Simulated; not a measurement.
# KF (Carobbiite, Fm-3m): converging a phonon calculation

Aim: how dense must the meshes and how high the cutoff be for the phonons of KF (Carobbiite, Fm-3m)?

Method: DFT LDA, scalar-relativistic, plane waves, PAW; PAW set soft_1.

This is a report of a sequence of runs, with most program output left out.

**1. The structure**

The structure is cubic, space group Fm-3m (No. 225). Conventional cell: a = 5.162 Å, b = 5.162 Å, c = 5.162 Å, α = 90.00°, β = 90.00°, γ = 90.00°. K has 6 F at 2.58 Å nearest. F has 6 K at 2.58 Å nearest. Farther neighbours and most contacts between anions are not listed.

**2. Relaxing to small forces for the phonons**

Phonons need a cell at rest on their own settings, so the relaxation is repeated with tight tolerances on forces and stress, using the mesh and the filling of the phonon run that follows.

input.yaml reads:

```yaml
crystal:
  lattice:
    - [0.0, 2.5810340524, 2.5810340524]
    - [2.5810340524, 0.0, 2.5810340524]
    - [2.5810340524, 2.5810340524, 0.0]
  atoms:
    - { symbol: K, position: [0.0, 0.0, 0.0] }
    - { symbol: F, position: [0.5, 0.5, 0.5] }
kpoints:
  mp_grid: { grid: [8, 8, 8] }
hamiltonian:
  xc: lda
  pseudopotentials: { kind: paw, paw: { folder: soft_1 }, xc_functional: pbe }
scf:
  occupations: { method: fixed }
output:
  forces: true
  stress: true
  eigenvalues: true
relax:
  adjacent_minimum: "off"
  f_tol: 0.001
  max_steps: 60
  cell: { stress_tol: 0.01 }
```

Started as:

```bash
> dft run input.yaml --threads 4 --pin off --max-ram 10240MiB --backend cpu --events-out ev --progress --plain --runs-dir out
```

Elapsed: 1.3 s, on 4 threads of Intel Xeon Platinum 8488C (Sapphire Rapids), shared host; peak memory 0.3 GiB; 2.1 s of CPU time.

Little changed from the start: no atom moved by 0.005 Å and no cell edge by 0.1 %.

This step gave:

```yaml
pressure: 9.19e-4 GPa
gap_on_the_k_mesh: 6.366 eV
volume_per_atom: 17.19 Å³
direct_gap_on_mesh: 6.366 eV
```

The forces vanish by symmetry and the pressure is 0.001 GPa, within the tolerances set. The cell now holds 17.19 Å³/atom.

**3. Response at finite wavevector**

Stability and thermal properties need the whole zone. Linear response on a 4×4×4 q mesh gives force constants as far as a supercell of that size would, and the tensors from the zone-centre run are typed in so that the long-range dipole term is interpolated apart.

input.yaml, the sections that differ from step 2:

```yaml
output:
  eigenvalues: true
phonons:
  method: dfpt
  qmesh: [4, 4, 4]
  temperatures: { t_max: 1000, t_step: 50 }
  qpath:
    path:
      - [[0.0, 0.0, 0.0], [0.5, 0.0, 0.5], [0.625, 0.25, 0.625]]
      - [[0.375, 0.375, 0.75], [0.0, 0.0, 0.0], [0.5, 0.5, 0.5], [0.5, 0.25, 0.75], [0.5, 0.0, 0.5]]
    npoints: 10
  non_analytic_term:
    high_frequency_dielectric_tensor: [[2.0972, 0.0, 0.0], [0.0, 2.0972, 0.0], [0.0, 0.0, 2.0972]]
    born_effective_charges:
      - { species: K, tensor: [[1.1497, 0.0, 0.0], [0.0, 1.1497, 0.0], [0.0, 0.0, 1.1497]] }
      - { species: F, tensor: [[-1.1497, 0.0, 0.0], [0.0, -1.1497, 0.0], [0.0, 0.0, -1.1497]] }
    source: "zone-centre run at this cell"
# crystal, kpoints, hamiltonian, scf: as in step 2
# relax: removed
```

Elapsed: 47 s, on 4 threads; peak memory 0.77 GiB.

This step gave:

| Item | Value |
| --- | --- |
| sum-rule residual before enforcement | 4.82e-5 eV/Å² |
| lowest frequency on the path | 0 cm⁻¹ |
| point group | m-3m |
| highest frequency on the path or at a solved wavevector | 339 cm⁻¹ |
| mean frequency | 177.8 cm⁻¹ |
| Debye temperature (second moment) | 349 K |
| logarithmic mean frequency | 166.1 cm⁻¹ |
| highest optical mode at the zone centre (no LO-TO term) | 210.7 cm⁻¹ |
| lowest optical zone-centre mode | 210.7 cm⁻¹ |
| lowest mode on the q mesh (acoustic modes at Γ apart) | 62.72 cm⁻¹ |
| zero-point energy per atom | 33.07 meV |
| heat capacity at 300 K | 23.35 J/(mol atoms K) |
| vibrational entropy at 300 K | 31.44 J/(mol atoms K) |

Frequencies (cm⁻¹) solved at each irreducible wavevector; negative means imaginary. Frequencies by wavevector, by row:

```
q in reciprocal lattice units  star  mode 1  mode 2  mode 3  mode 4  mode 5  mode 6
                        0 0 0     1       0       0       0   210.7   210.7   210.7
                     0 0 0.25     8    86.2    86.2   127.3   204.5   204.5   317.9
                     0 0 -0.5     4   129.1   129.1   193.4   193.4   210.1   275.1
                  0 0.25 0.25     6    62.7    62.7   160.9   214.8   214.8   277.6
                  0 0.25 -0.5    24   107.3   139.3   168.2   207.5   215.7   248.3
                 0 0.25 -0.25    12   106.2     129   179.1   192.6   219.6   267.7
                  0 -0.5 -0.5     3    87.1    87.1     170   217.9   217.9   227.9
              0.25 -0.5 -0.25     6   135.7   135.7   151.6   214.7   223.4   223.4
```

Interpolated from a 4×4×4 q mesh, with the LO-TO term (at Γ the limit along the path; where Γ stands inside the path, tables give the limit on arrival). Phonon branches along the path, in cm⁻¹:

```
    point  branch 1  branch 2  branch 3  branch 4  branch 5  branch 6
        Γ         0         0         0       211       211       339
  halfway        63        63       161       215       215       278
        X        87        87       170       218       218       228
  halfway        94       109       166       215       222       227
        U       111       151       152       208       225       230
jump to K       111       151       152       208       225       230
  halfway        79       112       150       195       218       297
        Γ         0         0         0       211       211       339
  halfway        86        86       127       204       204       318
        L       129       129       193       193       210       275
  halfway       127       137       179       202       215       251
        W       136       136       152       215       223       223
  halfway       104       121       161       218       220       227
        X        87        87       170       218       218       228
```

Symmetry leaves 8 wavevectors to solve. The lowest mode among them, the acoustic zeros apart, lies at q = (0, 0.25, 0.25) and is real, 62.7 cm⁻¹.

**4. Another q mesh, q mesh 2×2×2**

The q mesh is changed to 2×2×2, to see how far the force constants must reach.

input.yaml: that of step 3 with these lines changed.

```diff
@@ -19,3 +19,3 @@
   method: dfpt
-  qmesh: [4, 4, 4]
+  qmesh: [2, 2, 2]
   temperatures: { t_max: 1000, t_step: 50 }
```

It took 5.4 s on 4 threads; peak memory 0.54 GiB; 19 s of CPU time.

Numbers from this step:

- Debye temperature (second moment): 348 K
- logarithmic mean frequency: 166.5 cm⁻¹
- lowest mode on the q mesh (acoustic modes at Γ apart): 87.07 cm⁻¹
- vibrational entropy at 300 K: 31.37 J/(mol atoms K)

Frequencies (cm⁻¹) solved at each irreducible wavevector; negative means imaginary. Frequencies by wavevector, by row:

```
q in reciprocal lattice units  star  mode 1  mode 2  mode 3  mode 4  mode 5  mode 6
                        0 0 0     1       0       0       0   210.7   210.7   210.7
                     0 0 -0.5     4   129.1   129.1   193.4   193.4   210.1   275.1
                  0 -0.5 -0.5     3    87.1    87.1     170   217.9   217.9   227.9
```

Interpolated from a 2×2×2 q mesh, rough between the solved points, with the LO-TO term (at Γ the limit along the path; where Γ stands inside the path, tables give the limit on arrival). The phonon branches at the labelled points (cm⁻¹):

```
    point  branch 1  branch 2  branch 3  branch 4  branch 5  branch 6
        Γ         0         0         0       211       211       339
  halfway        70        70       158       220       220       278
        X        87        87       170       218       218       228
  halfway        92       108       165       215       220       229
        U       105       150       152       207       224       230
jump to K       105       150       152       207       224       230
  halfway        86       113       150       189       225       296
        Γ         0         0         0       211       211       339
  halfway        88        88       129       204       204       317
        L       129       129       193       193       210       275
  halfway       124       133       182       199       216       250
        W       135       135       150       200       228       228
  halfway       104       118       160       211       222       229
        X        87        87       170       218       218       228
```

The mean frequency is 177.8 cm⁻¹, +0.0 cm⁻¹ against the base run.

On this path the spectrum ends at 339 cm⁻¹ (at Γ). No branch goes imaginary on this path.

**5. Another q mesh, k-mesh 9×9×9, q mesh 3×3×3**

The q mesh is changed to 3×3×3, to see how far the force constants must reach; the k mesh is 9×9×9, against 8×8×8 in the base run, so that the q mesh divides it.

input.yaml: that of step 4 with these lines changed.

```diff
@@ -9,3 +9,3 @@
 kpoints:
-  mp_grid: { grid: [8, 8, 8] }
+  mp_grid: { grid: [9, 9, 9] }
 hamiltonian:
@@ -19,3 +19,3 @@
   method: dfpt
-  qmesh: [2, 2, 2]
+  qmesh: [3, 3, 3]
   temperatures: { t_max: 1000, t_step: 50 }
```

It took 18 s on 4 threads; peak memory 0.71 GiB; 66 s of CPU time.

Frequencies (cm⁻¹) solved at each irreducible wavevector; negative means imaginary. Frequencies by wavevector, by row:

```
q in reciprocal lattice units  star  mode 1  mode 2  mode 3  mode 4  mode 5  mode 6
                        0 0 0     1       0       0       0   210.7   210.7   210.7
                   0 0 0.3333     8     108     108   164.8     200     200   302.2
              0 0.3333 0.3333     6    76.1    76.1   186.8   216.5   216.5   241.9
             0 0.3333 -0.3333    12   122.1     139   175.3   201.3   223.8     236
```

The mean frequency is 177.7 cm⁻¹, -0.1 cm⁻¹ against the base run, whose k mesh differs too.

**6. Another q mesh, k-mesh 12×12×12, q mesh 6×6×6**

The q mesh is changed to 6×6×6, to see how far the force constants must reach; the k mesh is 12×12×12, against 8×8×8 in the base run, so that the q mesh divides it.

input.yaml: that of step 5 with these lines changed.

```diff
@@ -9,3 +9,3 @@
 kpoints:
-  mp_grid: { grid: [9, 9, 9] }
+  mp_grid: { grid: [12, 12, 12] }
 hamiltonian:
@@ -19,3 +19,3 @@
   method: dfpt
-  qmesh: [3, 3, 3]
+  qmesh: [6, 6, 6]
   temperatures: { t_max: 1000, t_step: 50 }
```

It took 5.9 min on 4 threads; peak memory 1.8 GiB.

The mean frequency is 177.8 cm⁻¹, +0.0 cm⁻¹ against the base run, whose k mesh differs too.

**7. Comparing the runs**

Times are for 4 threads of Intel Xeon Platinum 8488C (Sapphire Rapids), shared host. The runs compared:

```
no.  q mesh    k-mesh  mean frequency (cm⁻¹)  zero-point energy per atom (meV)  lowest frequency on the path (cm⁻¹)     time  memory (GiB)
  1   2×2×2     8×8×8                  177.8                             33.07                                    0    5.4 s          0.54
  2   3×3×3     9×9×9                  177.7                             33.06                                    0     18 s          0.71
  3   6×6×6  12×12×12                  177.8                             33.07                                    0  5.9 min           1.8
```

The runs together. Phonon density of states against wavenumber; read off at these points; values in 1/cm⁻¹/cell:

```
wavenumber (cm⁻¹)  2×2×2, 8×8×8  3×3×3, 9×9×9  6×6×6, 12×12×12
                2             0        1.0e-5           1.0e-5
               18        2.6e-4        5.2e-4           3.8e-4
               32       0.00102       0.00181          0.00144
               52       0.00308       0.00444          0.00405
               68       0.00615       0.00748          0.00752
               82        0.0130        0.0130           0.0140
               98        0.0255        0.0223           0.0228
              112        0.0318        0.0286           0.0286
              122        0.0467        0.0397           0.0385
              132        0.0392        0.0378           0.0382
              148       0.00605       0.00702          0.00872
              162        0.0206        0.0195           0.0204
              172        0.0366        0.0341           0.0386
              178        0.0253        0.0308           0.0265
              192        0.0308        0.0229           0.0159
              208        0.0516        0.0678           0.0697
              218        0.0660        0.0867           0.0823
              228        0.0467        0.0181           0.0234
              242        0.0131        0.0127           0.0133
              258        0.0111        0.0112           0.0116
              272        0.0107        0.0108           0.0111
              288       0.00687        0.0072          0.00705
              308       0.00457       0.00481          0.00465
              322       0.00307       0.00325          0.00315
              338        5.9e-4        6.3e-4           6.7e-4
```

The runs together, line C_V. C_V against temperature; values in J/mol-atom/K:

```
temperature (K)  2×2×2, 8×8×8  3×3×3, 9×9×9  6×6×6, 12×12×12
              0             0             0                0
             50          5.66          5.69             5.68
            100          14.9          14.9             14.9
            150          19.4          19.4             19.4
            200          21.6          21.6             21.6
            250          22.7          22.7             22.7
            300          23.3          23.3             23.3
            350          23.8          23.8             23.8
            400          24.0          24.0             24.0
            450          24.2          24.2             24.2
            500          24.3          24.3             24.3
            550          24.4          24.4             24.4
            600          24.5          24.5             24.5
            650          24.6          24.6             24.6
            700          24.6          24.6             24.6
            750          24.7          24.7             24.7
            800          24.7          24.7             24.7
            850          24.7          24.7             24.7
            900          24.8          24.8             24.8
            950          24.8          24.8             24.8
           1000          24.8          24.8             24.8
```

**8. Another k mesh, k-mesh 2×2×2, q mesh 2×2×2**

The k mesh is changed to 2×2×2 on a small fixed q mesh, to find the coarsest that serves.

input.yaml, the sections that differ from step 6:

```yaml
kpoints:
  mp_grid: { grid: [2, 2, 2] }
phonons:
  method: dfpt
  dielectric: true
  rigid_motions: translations
  qmesh: [2, 2, 2]
  temperatures: { t_max: 1000, t_step: 50 }
  qpath:
    path:
      - [[0.0, 0.0, 0.0], [0.5, 0.0, 0.5], [0.625, 0.25, 0.625]]
      - [[0.375, 0.375, 0.75], [0.0, 0.0, 0.0], [0.5, 0.5, 0.5], [0.5, 0.25, 0.75], [0.5, 0.0, 0.5]]
    npoints: 10
# crystal, hamiltonian, scf, output: as in step 6
```

The job ended after 4.8 s (4 threads; peak memory 0.37 GiB).

The run finished; it serves as a test, and its numbers are not taken as the result.

**9. Another k mesh, k-mesh 4×4×4, q mesh 2×2×2**

The k mesh is changed to 4×4×4 on a small fixed q mesh, to find the coarsest that serves.

input.yaml: that of step 8 with these lines changed.

```diff
@@ -9,3 +9,3 @@
 kpoints:
-  mp_grid: { grid: [2, 2, 2] }
+  mp_grid: { grid: [4, 4, 4] }
 hamiltonian:
```

Elapsed: 5.1 s, on 4 threads; peak memory 0.37 GiB.

The run finished; it serves as a test, and its numbers are not taken as the result.

**10. Another k mesh, k-mesh 6×6×6, q mesh 2×2×2**

The k mesh is changed to 6×6×6 on a small fixed q mesh, to find the coarsest that serves.

input.yaml: that of step 9 with these lines changed.

```diff
@@ -9,3 +9,3 @@
 kpoints:
-  mp_grid: { grid: [4, 4, 4] }
+  mp_grid: { grid: [6, 6, 6] }
 hamiltonian:
```

It took 4.6 s on 4 threads; peak memory 0.43 GiB.

The highest optical mode at the zone centre (no LO-TO term) is 210.7 cm⁻¹, +0.0 cm⁻¹ against the base run.

**11. Another k mesh, q mesh 2×2×2**

The k mesh is changed to 8×8×8 on a small fixed q mesh, to find the coarsest that serves.

input.yaml: that of step 10 with these lines changed.

```diff
@@ -9,3 +9,3 @@
 kpoints:
-  mp_grid: { grid: [6, 6, 6] }
+  mp_grid: { grid: [8, 8, 8] }
 hamiltonian:
```

Elapsed: 6.9 s, on 4 threads; peak memory 0.53 GiB.

The highest optical mode at the zone centre (no LO-TO term) is 210.7 cm⁻¹, +0.0 cm⁻¹ against the base run.

**12. Another k mesh, k-mesh 12×12×12, q mesh 2×2×2**

The k mesh is changed to 12×12×12 on a small fixed q mesh, to find the coarsest that serves.

input.yaml: that of step 11 with these lines changed.

```diff
@@ -9,3 +9,3 @@
 kpoints:
-  mp_grid: { grid: [8, 8, 8] }
+  mp_grid: { grid: [12, 12, 12] }
 hamiltonian:
```

Elapsed: 18 s, on 4 threads; peak memory 0.79 GiB.

The highest optical mode at the zone centre (no LO-TO term) is 210.7 cm⁻¹, +0.0 cm⁻¹ against the base run.

(Part 1 of 2 ends here.)

[Logs are printed without paths, hosts, clocks, repeated set-up lines and the standing remarks that a program may print on its own settings, such as how far it seeks lower states.]

[Hosts, paths, dates, database ids (printed as entryN), source tags and the programs' standing remarks are cut or masked in the printed files.]
